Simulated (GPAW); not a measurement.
# zinc-blende (ZnS)₁₋ₓ(ZnSe)ₓ at x = 1: the Zn K absorption edge

What does the Zn K edge look like in zinc-blende (ZnS)₁₋ₓ(ZnSe)ₓ at x = 1?

Program: GPAW 26.7.0. Level of theory: X-ray absorption from dipole matrix elements to empty bands, plane-wave PAW LDA. Results are calculated unless marked as measured.

## (1) Starting point

It takes space group F-43m (No. 216, cubic). The conventional cell has a = 5.668 Å, b = 5.668 Å, c = 5.668 Å, α = 90.00°, β = 90.00°, γ = 90.00°. Nearest to Zn lie 4 Se at 2.45 Å. Se has 4 Zn at 2.45 Å nearest. 16-atom zinc-blende cell, 8 of 8 S sites taken by Se at random, lattice constants typed for the ends and interpolated (Vegard). Farther neighbours and most contacts between anions are not listed.

Structure file:

```xyz
16
Lattice="0.0000 5.6680 5.6680 5.6680 0.0000 5.6680 5.6680 5.6680 0.0000" Properties=species:S:1:pos:R:3 pbc="T T T"
Zn    0.0000    0.0000    0.0000
Se    1.4170    1.4170    1.4170
Zn    2.8340    2.8340    0.0000
Se    4.2510    4.2510    1.4170
Zn    2.8340    0.0000    2.8340
Se    4.2510    1.4170    4.2510
Zn    5.6680    2.8340    2.8340
Se    7.0850    4.2510    4.2510
Zn    0.0000    2.8340    2.8340
Se    1.4170    4.2510    4.2510
Zn    2.8340    5.6680    2.8340
Se    4.2510    7.0850    4.2510
Zn    8.5020    8.5020    5.6680
Se    4.2510    4.2510    7.0850
Zn    5.6680    5.6680    5.6680
Se    7.0850    7.0850    7.0850
```

## (2) The field without a hole

A plain self-consistent run shows whether there is a gap, which decides the set-up of the core-hole run.

scf.py reads:

```python
import numpy as np
from ase import Atoms
from ase.parallel import parprint, paropen
from gpaw import GPAW, PW, FermiDirac, Mixer, MixerDif, setup_paths
from gpaw.test import gen
setup_paths.insert(0, '.')
gen('Zn', name='nch1s', xcname='LDA', corehole=(1, 0, 0), write_xml=True)
from gpaw.mpi import world
world.barrier()

atoms = Atoms('ZnSeZnSeZnSeZnSeZnSeZnSeZnSeZnSe',
    cell=[[0, 5.668, 5.668],
     [5.668, 0, 5.668],
     [5.668, 5.668, 0]],
    scaled_positions=[[0, 0, 0],
     [0.125, 0.125, 0.125],
     [0, 0, 0.5],
     [0.125, 0.125, 0.625],
     [0, 0.5, 0],
     [0.125, 0.625, 0.125],
     [0, 0.5, 0.5],
     [0.125, 0.625, 0.625],
     [0.5, 0, 0],
     [0.625, 0.125, 0.125],
     [0.5, 0, 0.5],
     [0.625, 0.125, 0.625],
     [0.5, 0.5, 1],
     [0.625, 0.625, 0.125],
     [0.5, 0.5, 0.5],
     [0.625, 0.625, 0.625]],
    pbc=True)
atoms.calc = calc = GPAW(legacy_gpaw=True, mode=PW(400, force_complex_dtype=True), xc='LDA', setups={0: 'nch1s'},
    kpts={'size': (4, 4, 4), 'gamma': True}, occupations=FermiDirac(0.05),
    charge=0, mixer=Mixer(0.1, 5, 50), maxiter=150,
    convergence={'density': 0.0001, 'eigenstates': 1e-6}, txt='scf.txt')
energy = atoms.get_potential_energy() + calc.get_reference_energy()
ef = calc.get_fermi_level()
out = dict(energy=energy, fermi=ef, forces=atoms.get_forces().tolist())
parprint(f'all-electron energy {energy:.4f} eV, Fermi level {ef:.4f} eV')
ev = np.array([[calc.get_eigenvalues(k, s) for k in range(len(calc.get_ibz_k_points()))] for s in range(calc.get_number_of_spins())])
out['homo'], out['lumo'], out['counts'] = ev[ev < ef].max(), ev[ev > ef].min(), sorted(set((ev < ef).sum((0, 2)).tolist()))
out['filled'] = (ev[:, 0] < ef).sum(1).tolist()
import json
with paropen('out.json', 'w') as f:
    json.dump(out, f)
```

Run with:

```
$ OMP_NUM_THREADS=1 mpirun -n 4 gpaw python scf.py
```

Numbers of over 12 decimals in the logs are rounded to 6 here.

The log of the run:

```text
Input parameters:
  convergence: {density: 0.0001,
                eigenstates: 1e-06}
  kpts: {gamma: True,
         size: (4, 4, 4)}
  maxiter: 150
  mixer: {backend: pulay,
          beta: 0.1,
          method: separate,
          nmaxold: 5,
          weight: 50}
  mode: {ecut: 400.0,
         force_complex_dtype: True,
         name: pw}
  occupations: {fixmagmom: False,
                name: fermi-dirac,
                width: 0.05}
  setups: {0: nch1s}

Initialize ...

[... PAW data sets ...]

Reference energy: -918440.602754  # eV

Spin-paired calculation

[... convergence settings ...]
Symmetries present (total): 24
  [... symmetry matrices ...]

64 k-points: 4 x 4 x 4 Monkhorst-Pack grid + [1/8,1/8,1/8]
8 k-points in the irreducible part of the Brillouin zone
       k-points in crystal coordinates                weights
   0:     0.00000000    0.00000000    0.00000000          1/64
   1:     0.25000000    0.25000000    0.00000000          6/64
   2:     0.25000000    0.25000000    0.25000000          8/64
   3:     0.50000000    0.25000000   -0.25000000          6/64
   4:     0.50000000    0.25000000    0.25000000         12/64
   5:     0.50000000    0.50000000    0.00000000          3/64
   6:     0.50000000    0.50000000    0.25000000         24/64
   7:     0.50000000    0.50000000    0.50000000          4/64

Wave functions: Plane wave expansion
  Cutoff energy: 400.000 eV
  Number of coefficients (min, max): 6586, 6652
  Pulay-stress correction: 0.000000 eV/Ang^3 (de/decut=0.000000)
  Using FFTW library
  Wavefunction extrapolation:
    Improved wavefunction reuse through dual PAW basis

Occupation numbers: Fermi-Dirac:
  width: 0.0500  # eV

Eigensolver
   Davidson(niter=2)

Densities:
  Coarse grid: 40*40*40 grid
  Fine grid: 80*80*80 grid
  Total Charge: 0.000000

Density mixing:
  Method: separate
  Backend: pulay
  Linear mixing parameter: 0.1
  old densities: 5
  Width of damping distribution: 1.1
  Damping of long wavelength oscillations: 50

[... Hamiltonian set-up ...]
Number of atoms: 16
Number of atomic orbitals: 104
Number of bands in calculation: 91
Number of valence electrons: 144
Bands to converge: occupied

... initialized

Initializing position-dependent things.

Density initialized from atomic densities
Creating initial wave functions:
  91 bands from LCAO basis set

                             Se
                                  Zn
                    Se   Zn
                      Se

             Se             Se
                  Zn
                   Se
         Zn            Zn
                    Se
            SeZn
                Zn

       Zn

Atomic positions and initial magnetic moments

Positions:
   0 Zn     0.000000    0.000000    0.000000    ( 0.0000,  0.0000,  0.0000)
   1 Se     1.417000    1.417000    1.417000    ( 0.0000,  0.0000,  0.0000)
   2 Zn     2.834000    2.834000    0.000000    ( 0.0000,  0.0000,  0.0000)
   3 Se     4.251000    4.251000    1.417000    ( 0.0000,  0.0000,  0.0000)
   4 Zn     2.834000    0.000000    2.834000    ( 0.0000,  0.0000,  0.0000)
   5 Se     4.251000    1.417000    4.251000    ( 0.0000,  0.0000,  0.0000)
   6 Zn     5.668000    2.834000    2.834000    ( 0.0000,  0.0000,  0.0000)
[...]
13 Se     4.251000    4.251000    7.085000    ( 0.0000,  0.0000,  0.0000)
  14 Zn     5.668000    5.668000    5.668000    ( 0.0000,  0.0000,  0.0000)
  15 Se     7.085000    7.085000    7.085000    ( 0.0000,  0.0000,  0.0000)

Unit cell:
           periodic     x           y           z      points  spacing
  1. axis:    yes    0.000000    5.668000    5.668000    40     0.1636
  2. axis:    yes    5.668000    0.000000    5.668000    40     0.1636
  3. axis:    yes    5.668000    5.668000    0.000000    40     0.1636

  Lengths:   8.015762   8.015762   8.015762
  Angles:   60.000000  60.000000  60.000000

Effective grid spacing dv^(1/3) = 0.1785

iter:   1   -60.009406
iter:   2   -60.193901   -0.29  -1.25
iter:   3   -59.194820   -1.27  -1.31
iter:   4   -59.284482   -1.76  -1.59
iter:   5   -59.209666   -2.06  -1.72
iter:   6   -59.181616   -3.04  -2.16
iter:   7   -59.150605c  -2.60  -2.57
iter:   8   -59.147147c  -3.66  -2.67
iter:   9   -59.147626c  -3.62  -2.94
iter:  10   -59.145582c  -4.27  -3.05
iter:  11   -59.145587c  -5.12  -3.94
iter:  12   -59.145585c  -5.98  -4.11c
iter:  13   -59.145582c  -6.87c -4.69c

Converged after 13 iterations.

Dipole moment: (-28.955319, -28.955319, -28.955319) |e|*Ang

Energy contributions relative to reference atoms: (reference = -918440.602754)

Kinetic:        +83.075991
Potential:      -70.814824
External:        +0.000000
XC:             -70.798912
Entropy (-ST):   -0.000002
Local:           -0.607836
SIC:             +0.000000
--------------------------
Free energy:    -59.145583
Extrapolated:   -59.145582

Showing only first 2 kpts
 Kpt  Band  Eigenvalues  Occupancy
  0    70      3.54960    1.99997
  0    71      3.54960    1.99997
  0    72      4.59395    0.00012
  0    73      5.91008    0.00000

  1    70      3.12025    2.00000
  1    71      3.12025    2.00000
  1    72      6.09779    0.00000
  1    73      6.61989    0.00000

Fermi level: 4.10610

Gap: 1.044 eV
Transition (v -> c):
  (s=0, k=0, n=71, [0.00, 0.00, 0.00]) -> (s=0, k=0, n=72, [0.00, 0.00, 0.00])
No difference between direct/indirect transitions

Forces in eV/Ang:
  0 Zn    0.00000    0.00000   -0.00000
  1 Se    0.00001    0.00001    0.00001
  2 Zn    0.00000   -0.00000    0.00003
  3 Se   -0.00001   -0.00001    0.00001
  4 Zn   -0.00000    0.00003   -0.00000
  5 Se   -0.00001    0.00001   -0.00001
  6 Zn   -0.00003   -0.00000    0.00000
[...]
13 Se    0.00003    0.00003   -0.00003
 14 Zn    0.00000   -0.00000   -0.00000
 15 Se   -0.00003   -0.00003   -0.00003
Scalar-relativistic atomic LDA calculation for Zn (Zinc, Z=30)
Core hole in 1s state (1s occupation: 2.0)
600 radial gridpoints.
|------------------------------------------------|
|------------------------------------------------|
[... the atom generator's iteration count ...]

Energy contributions:
-------------------------
Kinetic:    +1820.136505
XC:           -68.759408
Potential:  -3544.299429
-------------------------
Total:      -1792.922333

state      eigenvalue         ekin         rmax
-----------------------------------------------
1s^2.0 :  -349.206168   449.580746        0.033
2s^2.0 :   -42.473795    85.129008        0.190
2p^6.0 :   -36.877768    83.147768        0.152
3s^2.0 :    -4.724967    18.930386        0.589
3p^6.0 :    -3.060180    16.736648        0.592
3d^10.0:    -0.383140    11.061255        0.564
4s^2.0 :    -0.228494     1.468588        2.078
4p^0.0 :    -0.045217     0.573191        3.031
-----------------------------------------------
(units: Bohr and Hartree)

Generating PAW setup
Kinetic energy of the core from tauc = 1724.019189
Cutoffs:
rc(s)=2.430
rc(p)=2.400
rc(d)=2.230
rc(vbar)=2.260
rc(comp)=2.200
rc(nct)=2.430

Kinetic energy of the core states: 1706.586777
Charge: 0.0
Core electrons: 18.0
Valence electrons: 12.0
Pseudo-core charge: 0.107007
Shape function alpha=2.066
Pseudo-electron charge 3.914685
state    eigenvalue         norm
--------------------------------
4s(2) :    -0.228494     1.130383
*s    :     0.771506
4p(0) :    -0.045217     1.008310
*p    :     0.954783
3d(10):    -0.383140     0.154691
*d    :     0.616860
--------------------------------

Diagonalizing with gridspacing h=0.050

state   all-electron     PAW
-------------------------------
4s:      -0.228494    -0.228671
4p:      -0.045217    -0.045275
3d:      -0.383140    -0.383726
*f:                    0.072913
-------------------------------
all-electron energy -918499.7483 eV, Fermi level 4.1061 eV
```

It took 38 s on 4 MPI ranks of Intel Xeon at 2.60GHz (Ice Lake), shared host; peak memory 0.36 GiB.

The mesh shows a gap of 1.04 eV. The excited electron is kept all the same, so that all members of the series, with or without a gap, are treated alike.

## (3) Reference energy of the cell

The photon energy needs a difference of total energies, so the cell and mesh of the coming hole run are first run without a hole.

Edit scf.py of step 2 so:

```diff
@@ -26,3 +26,3 @@
      [0.625, 0.125, 0.625],
-     [0.5, 0.5, 1],
+     [0.5, 0.5, 0],
      [0.625, 0.625, 0.125],
@@ -32,3 +32,3 @@
 atoms.calc = calc = GPAW(legacy_gpaw=True, mode=PW(400, force_complex_dtype=True), xc='LDA', setups={0: 'nch1s'},
-    kpts={'size': (4, 4, 4), 'gamma': True}, occupations=FermiDirac(0.05),
+    kpts={'size': (3, 3, 3), 'gamma': True}, occupations=FermiDirac(0.02),
     charge=0, mixer=Mixer(0.1, 5, 50), maxiter=150,
```

The log of the run:

```text
Input parameters:
  convergence: {density: 0.0001,
                eigenstates: 1e-06}
  kpts: {gamma: True,
         size: (3, 3, 3)}
  maxiter: 150
  mixer: {backend: pulay,
          beta: 0.1,
          method: separate,
          nmaxold: 5,
          weight: 50}
  mode: {ecut: 400.0,
         force_complex_dtype: True,
         name: pw}
  occupations: {fixmagmom: False,
                name: fermi-dirac,
[...]
*s    :     0.771506
4p(0) :    -0.045217     1.008310
*p    :     0.954783
3d(10):    -0.383140     0.154691
*d    :     0.616860
--------------------------------

Diagonalizing with gridspacing h=0.050

state   all-electron     PAW
-------------------------------
4s:      -0.228494    -0.228671
4p:      -0.045217    -0.045275
3d:      -0.383140    -0.383726
*f:                    0.072913
-------------------------------
all-electron energy -918499.6965 eV, Fermi level 4.0606 eV
[key lines of the parts left out:]
Converged after 13 iterations.
Dipole moment: (-28.938500, -28.938500, -28.938500) |e|*Ang
Free energy:    -59.093746
Fermi level: 4.06059
```

It took 24 s on 4 MPI ranks; peak memory 0.35 GiB.

Reference energy: -918499.696 eV with the cores included.

[end of part 1 of 2]

[Banner, clock and machine lines of the logs are left out without a mark of their own.]

[Logs are printed without paths, hosts, clocks, repeated set-up lines and the standing remarks that a program may print on its own settings, such as how far it seeks lower states.]

[Hosts, paths, dates, database ids (printed as entryN), source tags and the programs' standing remarks are cut or masked in the printed files.]

[Lists of maxima count a maximum above −3 eV only where it reaches 4 % of the highest in the window and stands out from its surroundings by 2 % of it (1.5 % where it reaches 55 %); shoulders and weaker maxima are passed over, and of the rest the first, up to two pre-edge ones and the few strongest are named.]
